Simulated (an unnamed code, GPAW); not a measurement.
# Ballistic transport through methylbenzenedithiol between two Pt chains, from relaxation to T(E), part 3 of 4

Aim: the conductance of methylbenzenedithiol between two Pt chains after relaxation, and whether geometry, basis or functional moves it most.

GPAW 26.7.0 and the unnamed code; unnamed-code plane waves; relaxation of the junction with the lead ends held; PAW set soft_1 (the session's first sound run).

So far, transmission at the Fermi level (one spin): step 4 (double-zeta polarised basis) 0.527.

## 5. Single-zeta polarised basis

Level of this step: GPAW LCAO, PAW setups; Landauer transmission from Green's functions with principal layers (ASE), zero bias (GPAW).

One radial function a shell plus polarisation makes the matrices smaller; the question is what that costs.

run.py reads:

```python
import json
import numpy as np
from ase import Atoms
from ase.transport.calculators import TransportCalculator
from gpaw import GPAW, FermiDirac
from gpaw.lcao.tools import get_lcao_hamiltonian
from scipy.linalg import eigh

# The junction with lead layers at both ends, along the third cell vector
device = Atoms(
    ['Pt', 'Pt', 'Pt', 'Pt', 'Pt', 'Pt', 'Pt', 'Pt', 'S', 'C', 'H', 'H', 'C', 'C', 'C', 'C', 'H', 'H', 'C', 'C', 'H', 'H', 'S', 'Pt', 'Pt', 'Pt', 'Pt', 'Pt', 'Pt', 'Pt', 'Pt'],
    positions=[
        [8.28680, 5.69077, 1.20000],
        [8.28680, 5.69077, 3.60000],
        [8.28680, 5.69077, 6.00000],
        [8.28680, 5.69077, 8.40000],
        [8.28680, 5.69077, 10.80000],
        [8.28680, 5.69077, 13.20000],
        [9.70293, 5.24896, 15.05689],
        [9.48391, 5.70379, 17.42054],
        [10.96111, 5.27445, 18.93619],
        [10.57759, 4.95396, 20.60471],
        [8.56169, 5.75564, 20.81357],
        [12.55864, 4.09585, 20.75627],
        [9.40385, 5.29452, 21.32975],
        [11.65358, 4.35229, 21.31154],
        [9.33971, 5.05398, 22.68964],
        [11.60383, 4.07718, 22.66645],
        [13.60099, 3.28503, 22.61763],
        [8.44148, 5.32669, 23.24580],
        [10.41199, 4.43165, 23.39008],
        [12.78106, 3.42197, 23.33319],
        [12.51433, 2.43646, 23.74204],
        [13.14965, 4.02238, 24.17686],
        [10.38534, 3.92527, 25.05616],
        [9.06307, 4.78162, 26.53904],
        [9.52088, 4.88330, 28.91002],
        [8.28680, 5.69077, 30.77394],
        [8.28680, 5.69077, 33.17394],
        [8.28680, 5.69077, 35.57394],
        [8.28680, 5.69077, 37.97394],
        [8.28680, 5.69077, 40.37394],
        [8.28680, 5.69077, 42.77394]],
    cell=[[16.57359, 0.0, 0.0], [0.0, 11.38154, 0.0], [0.0, 0.0, 43.97394]],
    pbc=True)

# One principal layer of the lead: the first 5 atoms of the device
lead = Atoms(
    ['Pt', 'Pt', 'Pt', 'Pt', 'Pt'],
    positions=[
        [8.28680, 5.69077, 1.20000],
        [8.28680, 5.69077, 3.60000],
        [8.28680, 5.69077, 6.00000],
        [8.28680, 5.69077, 8.40000],
        [8.28680, 5.69077, 10.80000]],
    cell=[[16.57359, 0.0, 0.0], [0.0, 11.38154, 0.0], [0.0, 0.0, 12.0]],
    pbc=True)

settings = dict(mode='lcao', basis='szp(dzp)', xc='PBE', h=0.2,
                occupations=FermiDirac(0.1), maxiter=250,
                mixer=dict(beta=0.1, nmaxold=8, weight=100.0),
                convergence=dict(density=0.0001))
energies = np.arange(-2, 2 + 1e-9, 0.025)
eta = 0.0001
n1, n2 = 1, 1
# k and -k transmit alike, so half of the mesh across the current serves
mesh = [(i, j) for i in range(n1) for j in range(n2) if (i, j) <= (-i % n1, -j % n2)]
weights = np.array([1 if (i, j) == (-i % n1, -j % n2) else 2 for i, j in mesh]) / (n1 * n2)


def ground_state(atoms, size, txt):
    atoms.calc = GPAW(kpts={'size': size, 'gamma': True}, symmetry={'tolerance': 1e-3}, txt=txt, **settings)
    atoms.get_potential_energy()
    return atoms.calc.get_fermi_level()


def blocks(atoms, fermi, points, nz, cells):
    """H - E_F S and S between cell 0 and the cells above it, at each point across the current."""
    kz = np.arange(nz) / nz
    calc = atoms.calc.fixed_density(kpts=[(*k, z) for k in points for z in kz], symmetry='off', txt=None)
    H, S = get_lcao_hamiltonian(calc)
    H = (H - fermi * S).reshape(len(H), len(points), nz, *S.shape[1:])
    S = S.reshape(H.shape[1:])
    phases = [np.exp(-2j * np.pi * kz * R) / nz for R in cells]
    return [(np.einsum('skzij,z->ksij', H, p), np.einsum('kzij,z->kij', S, p)) for p in phases]


def pair(a, b):
    return np.block([[a, b], [b.T.conj(), a]])


def count_channels(h, s, cells, nk=240):
    """Half the number of times that the lead's bands cross each energy, unfolded to its shortest repeat."""
    b = len(h) // cells
    bands = []
    for k in (np.arange(nk + 1) + 0.5) / nk:
        hk, sk = h[:b, :b].copy(), s[:b, :b].copy()
        for R in range(1, cells):
            phase, block = np.exp(2j * np.pi * k * R), slice(R * b, (R + 1) * b)
            hk += h[:b, block] * phase + (h[:b, block] * phase).T.conj()
            sk += s[:b, block] * phase + (s[:b, block] * phase).T.conj()
        w, u = eigh(sk)
        x = u[:, w > 1e-5] / w[w > 1e-5]**0.5  # drop near-dependent combinations
        bands.append(np.r_[eigh(x.T.conj() @ hk @ x, eigvals_only=True), [1e9] * (w <= 1e-5).sum()])
    below = np.array(bands)[:, :, None] < energies
    return (below[1:] != below[:-1]).sum((0, 1)) / 2


fermi_lead = ground_state(lead, (1, 1, 10), 'lead.txt')
fermi_device = ground_state(device, (1, 1, 2), 'device.txt')
T, channels, eigen, tail, misfit, shifts = [], [], [], 0.0, 0.0, []
for first in range(0, len(mesh), 115):
    points = [(i / n1, j / n2) for i, j in mesh[first:first + 115]]
    (H0k, S0k), (H1k, S1k), (H2k, _) = blocks(lead, fermi_lead, points, 5, range(3))
    [(Hk, Sk)] = blocks(device, fermi_device, points, 2, [0])
    tail = max(tail, abs(H2k).max())
    for H0, S0, H1, S1, H, S in zip(H0k, S0k, H1k, S1k, Hk, Sk):
        n = len(S0)
        # Shift the lead onto the potential of the device's first layer
        shift = ((H[:, 0, 0] - H0[:, 0, 0]) / S0[0, 0]).real.mean()
        shifts.append(shift)
        misfit = max(misfit, abs(H[:, :n, :n] - H0 - shift * S0).max())
        Tk, Ck, Ek = [], [], []
        for s in range(len(H)):
            t = s % len(H0)  # a lead without moments serves both spins
            h1, s1 = pair(H0[t] + shift * S0, H1[t] + shift * S1), pair(S0, S1)
            leads = dict(h1=h1, s1=s1, energies=energies, eta=eta, eta1=eta, eta2=eta)
            calc = TransportCalculator(h=H[s], s=S, eigenchannels=3, **leads)
            Tk.append(calc.get_transmission())
            Ek.append(np.sort(calc.eigenchannels_ne, axis=0)[::-1])
            Ck.append(count_channels(h1, s1, 10))
        T.append(Tk)
        channels.append(Ck)
        eigen.append(Ek)
T, channels = np.array(T), np.array(channels)
mean, open_channels = np.einsum('kse,k->se', T, weights), np.einsum('kse,k->se', channels, weights)

print(f'basis functions: device {len(S)}, principal layer {n}')
print(f'Fermi level: lead {fermi_lead:.4f} eV, device {fermi_device:.4f} eV; lead shifted by {np.mean(shifts):.4f} eV')
print(f'largest coupling past the next layer {tail:.2e} eV, largest misfit of the first layer {misfit:.3f} eV')
print('  E-E_F (eV)   ' + 'T (one spin)  channels')
for e, t, c in zip(energies, mean.T, open_channels.T):
    print(f'{e:10.3f}  ', *[f'{x:11.4e}' for x in t], *[f'{x:9.4f}' for x in c])

kT = 8.617333e-5 * 300
fine = np.linspace(energies[0], energies[-1], 4001)
both = np.exp(np.interp(fine, energies, np.log(np.maximum(mean.sum(0) * 2 / len(mean), 1e-30))))
fermi = lambda mu: 1 / (1 + np.exp(np.clip((fine - mu) / kT, -200, 200)))
slope = fermi(0) * (1 - fermi(0)) / kT
G = np.trapezoid(both * slope, fine) / 2
seebeck = -np.trapezoid(both * slope * fine, fine) / (2 * G * 300) * 1e6
print(f'conductance at 300 K: {G:.5g} G0 a cell; thermopower {seebeck:.4g} uV/K')
bias = [0.1, 0.2, 0.5, 1.0, 1.5, 2.0]
current = [38.74 * np.trapezoid(both * (fermi(V / 2) - fermi(-V / 2)), fine) for V in bias]
for V, I in zip(bias, current):
    print(f'current from the zero-bias T(E) at {V} V: {I:.5g} uA')
zero = abs(energies).argmin()
json.dump(dict(energies=energies.tolist(), T=mean.tolist(), channels=open_channels.tolist(), G=G, seebeck=seebeck,
               bias=bias, current=current, tail=tail, misfit=misfit, shift=np.mean(shifts), n_device=len(S), n_lead=n,
               fermi=[fermi_lead, fermi_device], energy=device.get_potential_energy(),
               moments=device.get_magnetic_moments().tolist(), mesh=mesh, weights=weights.tolist(),
               T_k=T[:, :, zero].tolist(), eigen=np.array(eigen[0]).tolist()), open('result.json', 'w'))
```

The run is started by

```console
$ OMP_NUM_THREADS=1 OPENBLAS_NUM_THREADS=1 python run.py
```

The program printed:

```text
basis functions: device 345, principal layer 75
Fermi level: lead -5.4348 eV, device -5.2125 eV; lead shifted by -0.0179 eV
largest coupling past the next layer 8.13e-06 eV, largest misfit of the first layer 0.108 eV
  E-E_F (eV)   T (one spin)  [channel counts left out]
    -2.000    7.5746e-01
    -1.975    7.2176e-01
    -1.950    6.8865e-01
    -1.925    6.5850e-01
    -1.900    6.3144e-01
    -1.875    6.0745e-01
    -1.850    5.8642e-01
    -1.825    5.6818e-01
    -1.800    5.5254e-01
    -1.775    5.3927e-01
    -1.750    5.2821e-01
    -1.725    5.1922e-01
    -1.700    5.1230e-01
    -1.675    5.0771e-01
    -1.650    5.0649e-01
    -1.625    5.1155e-01
[...]
1.825    3.3322e-03
     1.850    3.2539e-03
     1.875    3.1873e-03
     1.900    3.1319e-03
     1.925    3.0873e-03
     1.950    3.0534e-03
     1.975    3.0299e-03
     2.000    3.0169e-03
conductance at 300 K: 0.52181 G0 a cell; thermopower 27.74 uV/K
current from the zero-bias T(E) at 0.1 V: 4.1467 uA
current from the zero-bias T(E) at 0.2 V: 8.8417 uA
current from the zero-bias T(E) at 0.5 V: 27.152 uA
current from the zero-bias T(E) at 1.0 V: 51.348 uA
current from the zero-bias T(E) at 1.5 V: 69.706 uA
current from the zero-bias T(E) at 2.0 V: 79.741 uA
```

Numbers from this step:

* conductance: 0.5218 G₀
* thermopower: 27.74 μV/K
* largest coupling past the next principal layer: 8.13e-6 eV
* largest misfit of the first principal layer: 0.1078 eV
* shift that aligns the lead: -0.01786 eV
* basis functions of the junction: 345
* basis functions of a principal layer: 75
* transmission at the Fermi level (one spin): 0.4816

One spin. Table of transmission, zone mean by energy, zero at the Fermi level:

energy (eV), transmission, zone mean and a bar:
```
   -2.000      0.757 #######################
   -1.900      0.631 ###################
   -1.800      0.553 #################
   -1.700      0.512 ###############
   -1.600      0.531 ################
   -1.550      0.662 ####################
   -1.500      0.489 ###############
   -1.400      0.141 ####
   -1.300      0.021 #
   -1.200      0.035 #
   -1.100      0.089 ###
   -1.000      0.120 ####
   -0.900      0.396 ############
   -0.800      0.667 ####################
   -0.700      0.788 ########################
   -0.600      0.948 ############################
   -0.500      1.000 ##############################
   -0.400      0.713 #####################
   -0.300      0.671 ####################
   -0.200      0.932 ############################
   -0.150      0.993 ##############################
   -0.100      0.884 ###########################
    0.000      0.482 ##############
    0.100      0.441 #############
    0.200      0.731 ######################
    0.275      0.994 ##############################
    0.300      0.921 ############################
    0.400      0.207 ######
    0.500      0.077 ##
    0.600      0.047 #
    0.700      0.079 ##
    0.800      0.082 ##
    0.900      0.060 ##
    1.000      0.039 #
    1.100      0.025 #
    1.200      0.016 
    1.300      0.011 
    1.400      0.008 
    1.500      0.006 
    1.600      0.005 
    1.700      0.004 
    1.800      0.003 
    1.900      0.003 
    2.000      0.003
```

Not self-consistent under bias; the bias window is split evenly. Table of current through one cell, from the zero-bias transmission by bias:

```
bias (V)  current through one cell, from the zero-bias transmission (μA)
   0.100                                                            4.15
   0.200                                                            8.84
   0.500                                                            27.2
   1.000                                                            51.3
   1.500                                                            69.7
   2.000                                                            79.7
```

The transmission of the three most open eigenchannels by energy, zero at the Fermi level:

```
energy (eV)  channel 1  channel 2  channel 3
     -2.000      0.756    0.00152     3.4e-5
     -1.900      0.629    0.00256     4.9e-5
     -1.800      0.548    0.00482     7.0e-5
     -1.700      0.501     0.0116     7.9e-5
     -1.600      0.471     0.0592     2.2e-5
     -1.500      0.371      0.117     1.5e-4
     -1.400      0.109     0.0317     3.3e-4
     -1.300     0.0146    0.00543     9.9e-4
     -1.200     0.0280    0.00485    0.00251
     -1.100     0.0827    0.00533    0.00140
     -1.000      0.117    0.00177    0.00146
     -0.900      0.392    0.00270     5.6e-4
     -0.800      0.662    0.00469     3.2e-4
     -0.700      0.782    0.00578     2.1e-4
     -0.600      0.944    0.00455     1.2e-4
     -0.500      0.995    0.00465     5.5e-5
     -0.400      0.709    0.00361     1.9e-5
     -0.300      0.667    0.00343     6.8e-6
     -0.200      0.929    0.00195     5.3e-4
     -0.100      0.884     5.1e-4     8.9e-5
      0.000      0.481     2.8e-4     1.9e-5
      0.100      0.441     1.6e-4     5.3e-6
      0.200      0.731     8.4e-5     1.8e-6
      0.300      0.921     4.2e-5     5.1e-7
      0.400      0.207     2.2e-5     1.8e-7
      0.500     0.0773     1.2e-5     7.2e-8
      0.600     0.0469     5.0e-6     2.4e-8
      0.700     0.0787          0          0
      0.800     0.0822          0          0
      0.900     0.0604          0          0
      1.000     0.0394          0          0
      1.100     0.0251          0          0
      1.200     0.0164          0          0
      1.300     0.0111          0          0
      1.400    0.00796          0          0
      1.500    0.00599          0          0
      1.600    0.00473          0          0
      1.700    0.00393          0          0
      1.800    0.00342          0          0
      1.900    0.00313          0          0
      2.000    0.00302          0          0
```

The conductance, 0.522 G₀, lies 7.1 % below that of the dzp run.

## 6. Minimal basis

One function for each valence shell of the setup, as for a first survey of a large system.

Edit run.py of step 5 so:

```diff
@@ -58,3 +58,3 @@
 
-settings = dict(mode='lcao', basis='szp(dzp)', xc='PBE', h=0.2,
+settings = dict(mode='lcao', basis='sz(dzp)', xc='PBE', h=0.2,
                 occupations=FermiDirac(0.1), maxiter=250,
```

The program printed:

```text
basis functions: device 234, principal layer 60
Fermi level: lead -5.4635 eV, device -5.2914 eV; lead shifted by -0.0144 eV
largest coupling past the next layer 8.11e-06 eV, largest misfit of the first layer 0.077 eV
  E-E_F (eV)   T (one spin)  [channel counts left out]
    -2.000    6.9036e-01
    -1.975    6.6448e-01
    -1.950    6.4143e-01
[...]
1.975    2.1998e-03
     2.000    2.1891e-03
conductance at 300 K: 0.58889 G0 a cell; thermopower 18.91 uV/K
current from the zero-bias T(E) at 0.1 V: 4.683 uA
current from the zero-bias T(E) at 0.2 V: 9.9993 uA
current from the zero-bias T(E) at 0.5 V: 29.741 uA
current from the zero-bias T(E) at 1.0 V: 51.058 uA
current from the zero-bias T(E) at 1.5 V: 64.587 uA
current from the zero-bias T(E) at 2.0 V: 70.209 uA
```

This step gave:

```
conductance                                    : 0.5889 G₀
thermopower                                    : 18.91 μV/K
largest coupling past the next principal layer : 8.11e-6 eV
largest misfit of the first principal layer    : 0.07660 eV
shift that aligns the lead                     : -0.01444 eV
basis functions of the junction                : 234
basis functions of a principal layer           : 60
transmission at the Fermi level (one spin)     : 0.5417
```

The conductance, 0.589 G₀, lies 4.8 % above that of the dzp run.

## 7. revPBE in the dzp basis: xc = "revPBE"

Back in the dzp basis, the functional changes from PBE to revPBE, to set the spread between functionals beside that between bases.

Edit run.py of step 6 so:

```diff
@@ -58,3 +58,3 @@
 
-settings = dict(mode='lcao', basis='sz(dzp)', xc='PBE', h=0.2,
+settings = dict(mode='lcao', basis='dzp', xc='revPBE', h=0.2,
                 occupations=FermiDirac(0.1), maxiter=250,
```

The program printed:

```text
basis functions: device 579, principal layer 135
Fermi level: lead -5.2072 eV, device -4.8315 eV; lead shifted by -0.0200 eV
largest coupling past the next layer 8.03e-06 eV, largest misfit of the first layer 0.113 eV
  E-E_F (eV)   T (one spin)  [channel counts left out]
    -2.000    8.3515e-01
    -1.975    6.7208e-01
    -1.950    2.9310e-01
[...]
1.975    2.2953e-03
     2.000    2.2602e-03
conductance at 300 K: 0.56355 G0 a cell; thermopower 32.8 uV/K
current from the zero-bias T(E) at 0.1 V: 4.4475 uA
current from the zero-bias T(E) at 0.2 V: 9.2899 uA
current from the zero-bias T(E) at 0.5 V: 26.354 uA
current from the zero-bias T(E) at 1.0 V: 53.991 uA
current from the zero-bias T(E) at 1.5 V: 72.175 uA
current from the zero-bias T(E) at 2.0 V: 83.185 uA
```

Numbers from this step:

```
conductance                                    : 0.5635 G₀
thermopower                                    : 32.80 μV/K
largest coupling past the next principal layer : 8.03e-6 eV
largest misfit of the first principal layer    : 0.1132 eV
shift that aligns the lead                     : -0.02001 eV
basis functions of the junction                : 579
basis functions of a principal layer           : 135
transmission at the Fermi level (one spin)     : 0.5294
```

The conductance, 0.564 G₀, lies 0.3 % above that of the dzp run.

## 8. The structure as built: geometry = "as built"

The dzp basis with PBE on the structure as first built shows what the relaxation was worth.

Edit run.py of step 7 so:

```diff
@@ -18,21 +18,21 @@
         [8.28680, 5.69077, 13.20000],
-        [9.70293, 5.24896, 15.05689],
-        [9.48391, 5.70379, 17.42054],
-        [10.96111, 5.27445, 18.93619],
-        [10.57759, 4.95396, 20.60471],
-        [8.56169, 5.75564, 20.81357],
-        [12.55864, 4.09585, 20.75627],
-        [9.40385, 5.29452, 21.32975],
-        [11.65358, 4.35229, 21.31154],
-        [9.33971, 5.05398, 22.68964],
-        [11.60383, 4.07718, 22.66645],
-        [13.60099, 3.28503, 22.61763],
-        [8.44148, 5.32669, 23.24580],
-        [10.41199, 4.43165, 23.39008],
-        [12.78106, 3.42197, 23.33319],
-        [12.51433, 2.43646, 23.74204],
-        [13.14965, 4.02238, 24.17686],
-        [10.38534, 3.92527, 25.05616],
-        [9.06307, 4.78162, 26.53904],
-        [9.52088, 4.88330, 28.91002],
+        [8.28680, 5.69077, 15.60000],
+        [8.28680, 5.69077, 18.00000],
+        [10.06240, 4.39111, 18.82498],
+        [9.99606, 4.30935, 20.60067],
+        [7.83703, 4.25361, 20.71308],
+        [12.13672, 4.31387, 20.81723],
+        [8.77274, 4.25178, 21.26629],
+        [11.18209, 4.28064, 21.34008],
+        [8.73685, 4.17970, 22.66119],
+        [11.16263, 4.20807, 22.74568],
+        [13.32359, 4.22626, 22.80359],
+        [7.76996, 4.12748, 23.15710],
+        [9.92254, 4.16296, 23.40844],
+        [12.47071, 4.17859, 23.48939],
+        [12.56500, 3.25000, 24.06141],
+        [12.54766, 5.03794, 24.16318],
+        [9.79126, 4.06555, 25.18797],
+        [8.28680, 5.69077, 25.97394],
+        [8.28680, 5.69077, 28.37394],
         [8.28680, 5.69077, 30.77394],
@@ -58,3 +58,3 @@
 
-settings = dict(mode='lcao', basis='dzp', xc='revPBE', h=0.2,
+settings = dict(mode='lcao', basis='dzp', xc='PBE', h=0.2,
                 occupations=FermiDirac(0.1), maxiter=250,
```

The program printed:

```text
basis functions: device 579, principal layer 135
Fermi level: lead -5.3060 eV, device -4.9794 eV; lead shifted by -0.0067 eV
largest coupling past the next layer 8.09e-06 eV, largest misfit of the first layer 0.115 eV
  E-E_F (eV)   T (one spin)  [channel counts left out]
    -2.000    2.5606e-01
    -1.975    2.4902e-01
    -1.950    2.4629e-01
[...]
1.975    9.1328e-03
     2.000    8.3931e-03
conductance at 300 K: 0.68249 G0 a cell; thermopower 33.3 uV/K
current from the zero-bias T(E) at 0.1 V: 5.2525 uA
current from the zero-bias T(E) at 0.2 V: 10.186 uA
current from the zero-bias T(E) at 0.5 V: 19.287 uA
current from the zero-bias T(E) at 1.0 V: 36.529 uA
current from the zero-bias T(E) at 1.5 V: 50.612 uA
current from the zero-bias T(E) at 2.0 V: 57.344 uA
```

This step gave:

```yaml
conductance: 0.6825 G₀
thermopower: 33.30 μV/K
largest_coupling_past_the_next_principal_layer: 8.09e-6 eV
largest_misfit_of_the_first_principal_layer: 0.1150 eV
shift_that_aligns_the_lead: -0.006677 eV
transmission_at_the_fermi_level_one_spin: 0.6862
```

The conductance, 0.682 G₀, lies 21 % above that of the dzp run.

## 9. All levels side by side

The runs compared:

```
no.         run  conductance (G₀)
  1         dzp            0.5618
  2         szp            0.5218
  3          sz            0.5889
  4  dzp revPBE            0.5635
  5     asbuilt            0.6825
```

[end of part 3 of 4]

[Logs are printed without paths, hosts, clocks, repeated set-up lines and the standing remarks that a program may print on its own settings, such as how far it seeks lower states.]

[Hosts, paths, dates, database ids (printed as entryN), source tags and the programs' standing remarks are cut or masked in the printed files.]
